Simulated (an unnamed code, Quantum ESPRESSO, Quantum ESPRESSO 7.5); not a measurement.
# Gate doping of 2H-WOS, 2 layers, AB stacking

Aim: where the induced charge goes and how the bands change when 2H-WOS, 2 layers, AB stacking is doped by a gate.

Method: plane-wave DFT, PBEsol, GBRV ultrasoft pseudopotentials (geometry by the unnamed code with PAW datasets; geometry under PBE-D3(BJ)), in Quantum ESPRESSO 7.5.

**1. Set-up**

The cell holds 6 atoms: 2 S, 2 W and 2 O. Its edges and angles: a = 3.053 Å, b = 3.053 Å, c = 31.344 Å, α = 90.0°, β = 90.0°, γ = 120.0°. It derives from WOS. Vacuum lies along c.

This sheet is a model structure: its symmetry is held, and its stability is not tested here.

**2. Relaxation with the unnamed code**

The geometry comes first, from a plane-wave PAW code, so that the later runs on this slab share one structure.

The input, input.yaml:

```yaml
crystal:
  lattice:
    - [3.052956, 0.0, 0.0]
    - [-1.526478, 2.6439374526, 0.0]
    - [0.0, 0.0, 31.344407716]
  atoms:
    - { symbol: S, position: [0.3333333333, 0.6666666667, 0.3509397944] }
    - { symbol: W, position: [0.0, 0.0, 0.4087543718] }
    - { symbol: O, position: [0.3333333333, 0.6666666667, 0.4473590308] }
    - { symbol: S, position: [0.6666666667, 0.3333333333, 0.5526409692] }
    - { symbol: W, position: [0.3333333333, 0.6666666667, 0.6104555465] }
    - { symbol: O, position: [0.6666666667, 0.3333333333, 0.6490602056] }
kpoints:
  mp_grid: { grid: [12, 12, 1] }
hamiltonian:
  xc: pbe
  dispersion: d3bj
scf:
  occupations: { method: fermi_dirac, width: 0.05 }
  convergence: { dr2_threshold: 1.0e-08 }
efield:
  axis: 3
  dipole_correction: true
  ramp_position: 0.97
  ramp_width: 0.04
relax:
  f_tol: 0.01
  cell: { fix: [c, alpha, beta] }
output:
  write_potential: true
  write_density: true
  volumetric_format: npy
```

Started as:

```sh
dft run input.yaml --threads 4 --pin off --max-ram 8192MiB --backend cpu --events-out ev --progress --plain --runs-dir out
```

Numbers of over 12 decimals in the logs are rounded to 6 here.

What it wrote:

```text
Warning: relax.cell: scf.convergence.dr2_threshold = 1e-8 eV is looser than the 6e-10 eV advised for a relaxation that steers and ends on the stress (1e-10 eV for each atom of the cell: 6). What an SCF threshold leaves in a stress goes as its square root, and in the free energy as the threshold itself, and one threshold admits the most on a small cell: [figures from the program's tests cut] Set scf.convergence.dr2_threshold to 6e-10 eV or tighter. The threshold is an SCF's pass mark: one that does not reach it within its budget of iterations ends unconverged, or closes short of it on a stop that the run arms, and scf.convergence.dr2_threshold's page says what that costs each kind of run
Engine: dft, x86_64-unknown-linux-gnu
Pseudopotentials: kind: paw
Pseudopotential: S, paw, valence charge 6, recommended cutoff 420 eV (normal), S.paw
Pseudopotential: W, paw, valence charge 14, recommended cutoff 420 eV (normal), W.paw
Pseudopotential: O, paw, valence charge 6, recommended cutoff 420 eV (normal), O.paw
Functional definition: PBE
  parameter kappa = 0.804
  parameter beta = 0.066725
  exchange = pbe_x(kappa = kappa, mu = beta*pi^2/3)
  correlation = pbe_c(beta = beta)
Crystal: 6 atoms, lattice volume = 253.007 Å³
Basis set: ecut = 420 eV, 4917 PW (Γ), exchange–correlation on 48×48×432 points (8 copies of the dense FFT grid, shifted against one another)
Bands: 32, of which v1, the nominal top of the filled ones, is band 26 counted from 1 (25 counted from 0)
Symmetry: 6 space group operations
Space group: P3m1 (ITA 156), of the structure as read, at distance tolerance 6.3e-5 Å
k-points: 19 of 144 (time reversal used)
Non-local potential: S, projectors of the file, l = 0: 2, l = 1: 2, l = 2: 2
Non-local potential: W, projectors of the file, l = 0: 3, l = 1: 2, l = 2: 2, l = 3: 1
Non-local potential: O, projectors of the file, l = 0: 2, l = 1: 2, l = 2: 1
PAW form: soft (Blöchl's): semilocal exchange-correlation on the pseudo side does not see the compensation charge
PAW one-centre angular grid: S, 110 points (default); XC on 64 Gauss nodes
PAW one-centre angular grid: W, 590 points (default); XC on 64 Gauss nodes
PAW one-centre angular grid: O, 110 points (default); XC on 64 Gauss nodes
Initial density: superposition of atomic densities (neutral atoms: chi_scale 0, normalization atom), corrected by the library's trained network
Initial wavefunctions: pseudopotential atomic-orbital guess
Functional: x = pbe(κ = 0.804, μ = 0.219515), c = pbe(β = 0.066725)
SCF iter   1: F=—  HF=-23712.113680 eV  |F-HF|=—  |Δ(HF+E_count)|=         —  Δρ=4.79e-3  dr2=3.16e-1  ethr=1.77e-3  p=-0.029 e·Å  D=-2.08e-2 V/Å  ΔV_dip=0.65 eV  dr2_dipole=9.56e-2  V_vac-E_F(+/−)=5.69/5.04 eV  ⟨swp⟩=8.3  Hψ=3115  notcnv=0
efield: sawtooth ramp at fractional position 0.9700 (set: `efield.ramp_position`, or a place that a band, a saddle search or an elastic batch's reference lends), width 0.0400; the density the first Hamiltonian is built on has a dipole p = -0.029 e·Å; the dipole correction subtracts the counter field D = -2.08e-2 V/Å, which shifts the + side's vacuum level by +0.65 eV against the − side's; the planar-averaged density in the ramp window peaks in size at 8.6e-6 e/Å³
preconditioner: auto → Resta (q_TF=auto, 2.096 Å⁻¹)  ε∞=3.5  [insulator: Δε(μ)=0.928 eV  Ē_g=8.924 eV  σ=0.050 eV  W_gap=1.00  n_scr=20 (ndim 8)  ℏωp=14.0 eV  f_vac=0.607  D(μ)=0.00/eV (n_scr^D=0)  ε∞_Penn≈3.5  vacuum switching on, ρ_ref=5.8e-3 e/Å³]
SCF iter   2: F=—  HF=-23712.090533 eV  |F-HF|=—  |Δ(HF+E_count)|=   2.31e-2  Δρ=5.54e-3  dr2=3.23e-1  ethr=6.08e-4  p=-0.111 e·Å  D=-7.90e-2 V/Å  ΔV_dip=2.48 eV  dr2_dipole=1.77e-2  V_vac-E_F(+/−)=6.50/4.02 eV  ⟨swp⟩=3.1  Hψ=1037  notcnv=0  defer=5
SCF iter   3: F=—  HF=-23712.059101 eV  |F-HF|=—  |Δ(HF+E_count)|=   3.14e-2  Δρ=2.03e-3  dr2=4.90e-2  ethr=6.08e-4  p=-0.090 e·Å  D=-6.47e-2 V/Å  ΔV_dip=2.03 eV  dr2_dipole=1.54e-2  V_vac-E_F(+/−)=6.27/4.24 eV  ⟨swp⟩=2.8  Hψ=834  notcnv=0  defer=5
SCF iter   4: F=—  HF=-23712.045523 eV  |F-HF|=—  |Δ(HF+E_count)|=   1.36e-2  Δρ=1.64e-3  dr2=1.06e-2  ethr=9.42e-5  p=-0.133 e·Å  D=-9.54e-2 V/Å  ΔV_dip=2.99 eV  dr2_dipole=5.39e-4  V_vac-E_F(+/−)=6.69/3.70 eV  ⟨swp⟩=2.6  Hψ=1076  notcnv=0  defer=4
SCF iter   5: F=—  HF=-23712.044206 eV  |F-HF|=—  |Δ(HF+E_count)|=   1.32e-3  Δρ=5.47e-4  dr2=2.19e-3  ethr=2.04e-5  p=-0.135 e·Å  D=-9.67e-2 V/Å  ΔV_dip=3.03 eV  dr2_dipole=4.06e-4  V_vac-E_F(+/−)=6.69/3.66 eV  ⟨swp⟩=2.0  Hψ=937  notcnv=0  defer=4
SCF iter   6: F=—  HF=-23712.044856 eV  |F-HF|=—  |Δ(HF+E_count)|=   6.50e-4  Δρ=3.31e-4  dr2=5.34e-3  ethr=4.21e-6  p=-0.128 e·Å  D=-9.14e-2 V/Å  ΔV_dip=2.86 eV  dr2_dipole=2.02e-3  V_vac-E_F(+/−)=6.60/3.74 eV  ⟨swp⟩=2.0  Hψ=872  notcnv=0  defer=4  recentre
SCF iter   7: F=—  HF=-23712.044121 eV  |F-HF|=—  |Δ(HF+E_count)|=   7.35e-4  Δρ=2.22e-4  dr2=5.52e-4  ethr=4.21e-6  p=-0.135 e·Å  D=-9.65e-2 V/Å  ΔV_dip=3.03 eV  dr2_dipole=1.35e-4  V_vac-E_F(+/−)=6.68/3.65 eV  ⟨swp⟩=2.0  Hψ=810  notcnv=0  defer=4
SCF iter   8: F=—  HF=-23712.044115 eV  |F-HF|=—  |Δ(HF+E_count)|=   5.95e-6  Δρ=1.11e-4  dr2=2.27e-4  ethr=1.06e-6  p=-0.135 e·Å  D=-9.66e-2 V/Å  ΔV_dip=3.03 eV  dr2_dipole=5.85e-5  V_vac-E_F(+/−)=6.67/3.65 eV  ⟨swp⟩=1.3  Hψ=722  notcnv=0  defer=3
SCF iter   9: F=—  HF=-23712.044102 eV  |F-HF|=—  |Δ(HF+E_count)|=   1.30e-5  Δρ=3.22e-5  dr2=4.66e-6  ethr=4.36e-7  p=-0.135 e·Å  D=-9.63e-2 V/Å  ΔV_dip=3.02 eV  dr2_dipole=6.63e-7  V_vac-E_F(+/−)=6.66/3.65 eV  ⟨swp⟩=1.9  Hψ=635  notcnv=0  defer=3
SCF iter  10: F=—  HF=-23712.044276 eV  |F-HF|=—  |Δ(HF+E_count)|=   1.74e-4  Δρ=2.52e-5  dr2=1.53e-5  ethr=8.97e-9  p=-0.134 e·Å  D=-9.60e-2 V/Å  ΔV_dip=3.01 eV  dr2_dipole=6.58e-6  V_vac-E_F(+/−)=6.66/3.65 eV  ⟨swp⟩=3.0  Hψ=1106  notcnv=0  defer=3
SCF iter  11: F=—  HF=-23712.044276 eV  |F-HF|=—  |Δ(HF+E_count)|=   8.66e-7  Δρ=1.02e-5  dr2=1.52e-6  ethr=8.97e-9  p=-0.135 e·Å  D=-9.63e-2 V/Å  ΔV_dip=3.02 eV  dr2_dipole=5.89e-7  V_vac-E_F(+/−)=6.66/3.64 eV  ⟨swp⟩=2.0  Hψ=835  notcnv=0  defer=3
SCF iter  12: F=—  HF=-23712.044276 eV  |F-HF|=—  |Δ(HF+E_count)|=   1.09e-8  Δρ=4.41e-6  dr2=6.58e-8  ethr=2.93e-9  p=-0.135 e·Å  D=-9.62e-2 V/Å  ΔV_dip=3.02 eV  dr2_dipole=6.18e-9  V_vac-E_F(+/−)=6.66/3.64 eV  ⟨swp⟩=1.3  Hψ=606  notcnv=0  defer=3
SCF iter  13: F=—  HF=-23712.044276 eV  |F-HF|=—  |Δ(HF+E_count)|=   3.45e-8  Δρ=3.29e-6  dr2=3.46e-8  ethr=1.27e-10  p=-0.135 e·Å  D=-9.62e-2 V/Å  ΔV_dip=3.02 eV  dr2_dipole=7.13e-11  V_vac-E_F(+/−)=6.66/3.64 eV  ⟨swp⟩=2.1  Hψ=936  notcnv=0  defer=3
[...]
relax step   7: F+E_penalty+E_count = -23712.98257432 eV  Δ(F+E_penalty+E_count) = -5.332e-4 eV  max|allowed force component| = 5.951e-3 eV/Å  Δτ_max = 0.0192 Å  P = +0.001 GPa  Ω = 242.461 Å³  energy of the carried Pulay correction = +7.316e-3 eV  fix = [c, alpha, beta]  reactions: c +0.000 GPa  (10 SCF iters, accepted)
Basis set: ecut = 420 eV, 4581 PW (Γ), exchange–correlation on 40×40×432 points (8 copies of the dense FFT grid, shifted against one another)
Initial wavefunctions: pseudopotential atomic-orbital guess (no wavefunctions were taken with the density)
iter 1 solved again at ethr=3.07e-7 eV; its pass at ethr=3.10e-3 eV (dr2=1.60e-4 eV) is discarded
SCF iter   1: F=—  HF=-23712.976867 eV  |F-HF|=—  |Δ(HF+E_count)|=         —  Δρ=1.36e-4  dr2=6.82e-6  ethr=3.07e-7  p=-0.132 e·Å  D=-9.86e-2 V/Å  ΔV_dip=3.09 eV  dr2_dipole=4.68e-8  V_vac-E_F(+/−)=6.36/3.27 eV  ⟨swp⟩=4.6  Hψ=5484  notcnv=0
efield: sawtooth ramp at fractional position 0.9700 (set: `efield.ramp_position`, or a place that a band, a saddle search or an elastic batch's reference lends), width 0.0400; the density the first Hamiltonian is built on has a dipole p = -0.132 e·Å; the dipole correction subtracts the counter field D = -9.86e-2 V/Å, which shifts the + side's vacuum level by +3.09 eV against the − side's; the planar-averaged density in the ramp window peaks in size at 3.6e-6 e/Å³
preconditioner: auto → LDOS  [insulator: Δε(μ)=0.137 eV  Ē_g=9.668 eV  σ=0.050 eV  W_gap=0.58  n_scr=20 (ndim 8)  ℏωp=14.3 eV  f_vac=0.634  D(μ)=0.17/eV (n_scr^D=2)  ε∞_Penn≈3.2  β→1.0]
SCF iter   2: F=—  HF=-23712.977109 eV  |F-HF|=—  |Δ(HF+E_count)|=   2.42e-4  Δρ=8.36e-5  dr2=1.55e-5  ethr=1.31e-8  p=-0.132 e·Å  D=-9.86e-2 V/Å  ΔV_dip=3.09 eV  dr2_dipole=7.52e-7  V_vac-E_F(+/−)=6.36/3.27 eV  ⟨swp⟩=3.3  Hψ=1401  notcnv=0
SCF iter   3: F=—  HF=-23712.977108 eV  |F-HF|=—  |Δ(HF+E_count)|=   1.47e-6  Δρ=5.03e-5  dr2=9.74e-6  ethr=1.31e-8  p=-0.132 e·Å  D=-9.86e-2 V/Å  ΔV_dip=3.09 eV  dr2_dipole=8.35e-7  V_vac-E_F(+/−)=6.36/3.27 eV  ⟨swp⟩=3.1  Hψ=1184  notcnv=0
SCF iter   4: F=—  HF=-23712.977107 eV  |F-HF|=—  |Δ(HF+E_count)|=   1.03e-6  Δρ=2.51e-5  dr2=1.67e-6  ethr=1.31e-8  p=-0.132 e·Å  D=-9.85e-2 V/Å  ΔV_dip=3.09 eV  dr2_dipole=9.41e-9  V_vac-E_F(+/−)=6.36/3.27 eV  ⟨swp⟩=2.0  Hψ=801  notcnv=0
SCF iter   5: F=—  HF=-23712.977107 eV  |F-HF|=—  |Δ(HF+E_count)|=   2.30e-7  Δρ=6.15e-6  dr2=1.35e-7  ethr=3.20e-9  p=-0.132 e·Å  D=-9.86e-2 V/Å  ΔV_dip=3.09 eV  dr2_dipole=6.82e-9  V_vac-E_F(+/−)=6.36/3.27 eV  ⟨swp⟩=2.1  Hψ=871  notcnv=0
SCF iter   6: F=-23712.977107 eV  HF=-23712.977107 eV  |F-HF|=1.27e-9  |Δ(HF+E_count)|=   1.09e-8  Δρ=1.51e-6  dr2=4.71e-9  ethr=1.92e-11  p=-0.132 e·Å  D=-9.86e-2 V/Å  ΔV_dip=3.09 eV  dr2_dipole=7.28e-12  V_vac-E_F(+/−)=6.36/3.27 eV  ⟨swp⟩=12.1  Hψ=5829  notcnv=0
SCF 8 converged in 6 iterations: F = -23712.977107 eV  dr2 = 4.71e-9
relax step   8: F+E_penalty+E_count = -23712.97710662 eV  Δ(F+E_penalty+E_count) = +5.468e-3 eV  max|allowed force component| = 6.612e-3 eV/Å  Δτ_max = 0.0000 Å  P = -0.040 GPa  Ω = 242.461 Å³  fix = [c, alpha, beta]  reactions: c -0.023 GPa  stress off target by 4.83e-2 GPa on what of the cell is left free  SCF on the basis re-selected at this cell (its energy is not comparable with the rows above)  (6 SCF iters)
basis re-selected at this cell: Δ(F+E_penalty+E_count) = +5.468e-3 eV, ΔP = -0.041 GPa vs the last step (what re-selecting the basis moved, of the pressure what is left beyond the Pulay correction that the steps carried, after the strain that the cell walked since its last selection, with what the two solves' SCF thresholds leave and, on support functions, any second-order correction that the steps lacked; it is no measure of the basis error at this ecutwfc). The dense FFT grid was sized anew with the basis: this SCF ran on 20×20×216 points, the steps before it on 24×24×216, so part of this shift can come from that change (see relax.cell in the input reference). [rest of the remark cut]
WARN: The output density's exchange-correlation potential varies sharply where the density is thin. Do not read a vacuum level from v_tot or v_xc, or from such a field of the output density. On a cell that repeats whose density bears no net charge and no dipole along the vacuum's axis use v_es (v_loc + v_h of the components); under efield.dipole_correction with no amplitude use v_es + v_field, which holds any externa [...]
SCF converged after 6 iterations
Free energy (F): -23712.977107 eV
Harris-Foulkes:  -23712.977107 eV  (|F-HF|=1.27e-9)
Internal energy: -23712.975479 eV  (E = F + TS)
E sigma→0 (E₀):  -23712.976293 eV
Entropy (-TS):   -0.001627 eV (-0.271 meV/atom)
Fermi energy:    1.643753 eV
Dipole field:    D = -0.098560 V/Å  (p = -0.132063 e·Å, saw-weighted, corrected)
Work function:   Φ+ = 6.3583 eV   Φ− = 3.2690 eV
Levels:          The Fermi level and band energies are counted from a zero that moves with the ramp; work functions are not
--- Per-component energies (eV) ---
  E_band       = -977.089341
  E_kinetic    = 1467.765663
  E_local      = -77325.673917  (includes V_loc(G=0)·N_el)
  E_nonlocal   = 152.272416
  E_hartree    = 37949.442152
  E_xc         = -877.052068
  E_vxc        = -842.601460  (∫ρ·V_xc dr)
  E_paw        = -18640.568413  (= ΣΔE_a)
  E_vpaw       = -330.120157  (= ΣTr[D̂ρ^β])
  E_aug_tail   = 0.004747  (compensation charges beyond the density's cutoff)
  E_efield     = 0.006508  (sawtooth field / dipole correction)
  E_vefield    = 2.378788  (∫n·V_field dr)
  E_ewald      = 33562.506261
  E_disp       = -1.678829  (pairwise vdW)
  E_smearing   = -0.001627  (= −TS)
  E_closure    = 0.000000  (closes the sum)
  Σ components = -23712.977107   (vs F -23712.977107, Δ=0.00e0)
--- Forces (eV/Å), atoms counted from 1 ---
  atom   1  S     -0.00000000    -0.00000000    -0.00028478
  atom   2  W     -0.00000000     0.00000000     0.00661876
  atom   3  O      0.00000000     0.00000000     0.00009368
  atom   4  S      0.00000000    -0.00000000    -0.00596104
  atom   5  W      0.00000000     0.00000000     0.00364021
  atom   6  O      0.00000000     0.00000000    -0.00406543
  max |Σ_I F_I| component: 4.14e-5 eV/Å
--- Stress (GPa, compression-positive) ---
       -0.048309       0.000000       0.000000
        0.000000      -0.048309      -0.000000
        0.000000      -0.000000      -0.022727
  P = ⅓ Tr σ = -0.0398 GPa (-0.398 kbar)
--- Band table (eV; the first three rows and the last of 19) ---
  k-point 0: bands = [... 22 lower, -0.6325, -0.6325, 0.1635, 1.5953, 2.4728, 2.4728, 3.0462, 3.0462, ... 2 higher]
  k-point 1: bands = [... 22 lower, -0.8835, -0.7432, 0.0188, 1.4291, 2.4034, 2.4788, 2.8535, 3.1926, ... 2 higher]
  k-point 2: bands = [... 22 lower, -1.1978, -0.9463, -0.4686, 0.9588, 2.1831, 2.4447, 2.7900, 3.6196, ... 2 higher]
  k-point 18: bands = [... 22 lower, -2.6148, -1.6831, -0.8280, 0.6212, 1.7329, 3.1913, 3.2552, 4.1520, ... 2 higher]
--- Relaxed structure (7 steps of the walk, 6 accepted, 1 SCFs on fresh bases) ---
  F+E_penalty+E_count = -23712.97710662 eV   max|allowed force component| = 6.612e-3 eV/Å   (the final SCF, on the basis selected at the relaxed cell)
  cell:  # Å, volume = 242.4611 Å³
    - [2.988655, 0.0, 0]
    - [-1.494327, 2.588251, 0]
    - [0, 0, 31.344407716]
  atoms:
    - { symbol: S, position: [0.333333, 0.666667, 0.366240] }
    - { symbol: W, position: [-5.770280296018286e-18, -3.392348130790114e-17, 0.418429] }
    - { symbol: O, position: [0.333333, 0.666667, 0.455704] }
    - { symbol: S, position: [0.666667, 0.333333, 0.545752] }
    - { symbol: W, position: [0.333333, 0.666667, 0.597888] }
    - { symbol: O, position: [0.666667, 0.333333, 0.635197] }
```

Elapsed: 25 s, on 4 threads of Intel Xeon Platinum 8488C (Sapphire Rapids), shared host; peak memory 0.69 GiB; 95 s of CPU time.

The steps of the relaxation:

```
step  energy less that of the first step (eV)  largest force component (eV/Å)  pressure (GPa)  volume (Å³)
   1                                   0.0000                          3.1680           -7.12       253.01
   2                                  -0.7084                          2.0825            1.82       244.23
   3                                  -0.8879                          0.5514           -0.49       240.23
   4                                  -0.9321                          0.2351           -0.39       243.18
   5                                  -0.9234                          0.1322            0.28       241.92
   6                                  -0.9378                          0.0210           -0.03       242.44
   7                                  -0.9383                          0.0060            0.00       242.46
  8*                                  -0.9328                          0.0066           -0.04       242.46
```

Relaxation steps marked * repeat the geometry before them on a plane-wave basis chosen anew for their cell, so energy and pressure can jump there. Relaxation step 5 was tried and not accepted.

Forces are held to the 6 operations that the run works with; a distortion that breaks them can't arise in this run.

```
cell as run  before  after  change
      a (Å)   3.053  2.989  -2.1 %
      b (Å)   3.053  2.989  -2.1 %
```

The atoms that moved most (Å, along periodic axes as changes of fractional coordinates times the final cell, across vacuum about the mean position):

```
atom     dx     dy      dz  length
  S1  0.000  0.000   0.480   0.480
  O6  0.000  0.000  -0.435   0.435
  W5  0.000  0.000  -0.394   0.394
  W2  0.000  0.000   0.303   0.303
  O3  0.000  0.000   0.262   0.262
  S4  0.000  0.000  -0.216   0.216
```

Final coordinates:

```xyz
6
Lattice="2.9887 0.0000 0.0000 -1.4943 2.5883 0.0000 0.0000 0.0000 31.3444" Properties=species:S:1:pos:R:3
S     0.0000    1.7255   11.4796
W     0.0000    0.0000   13.1154
O     0.0000    1.7255   14.2838
S     1.4943    0.8628   17.1063
W     0.0000    1.7255   18.7404
O     1.4943    0.8628   19.9099
```

Read from the output:

| Item | Value |
| --- | --- |
| free energy | -23712.9771 eV |
| energy at zero smearing | -23712.9763 eV |
| smearing term TS | 0.001627 eV |
| Fermi energy | 1.644 eV |
| gap by band count | 0.1376 eV |
| symmetry operations | 6 |
| work function of the upper face | 6.358 eV |
| work function of the lower face | 3.269 eV |
| dipole along the normal | -0.1321 e·Å |

(Part 1 of 9 ends here.)

[Logs are printed without paths, hosts, clocks, repeated set-up lines and the standing remarks that a program may print on its own settings, such as how far it seeks lower states.]

[Hosts, paths, dates, database ids (printed as entryN), source tags and the programs' standing remarks are cut or masked in the printed files.]

[Maps of the electrostatic potential energy from the unnamed code leave out the sawtooth potential of an applied field or a dipole correction, so their vacuum need not be flat; planar profiles and work functions include it.]
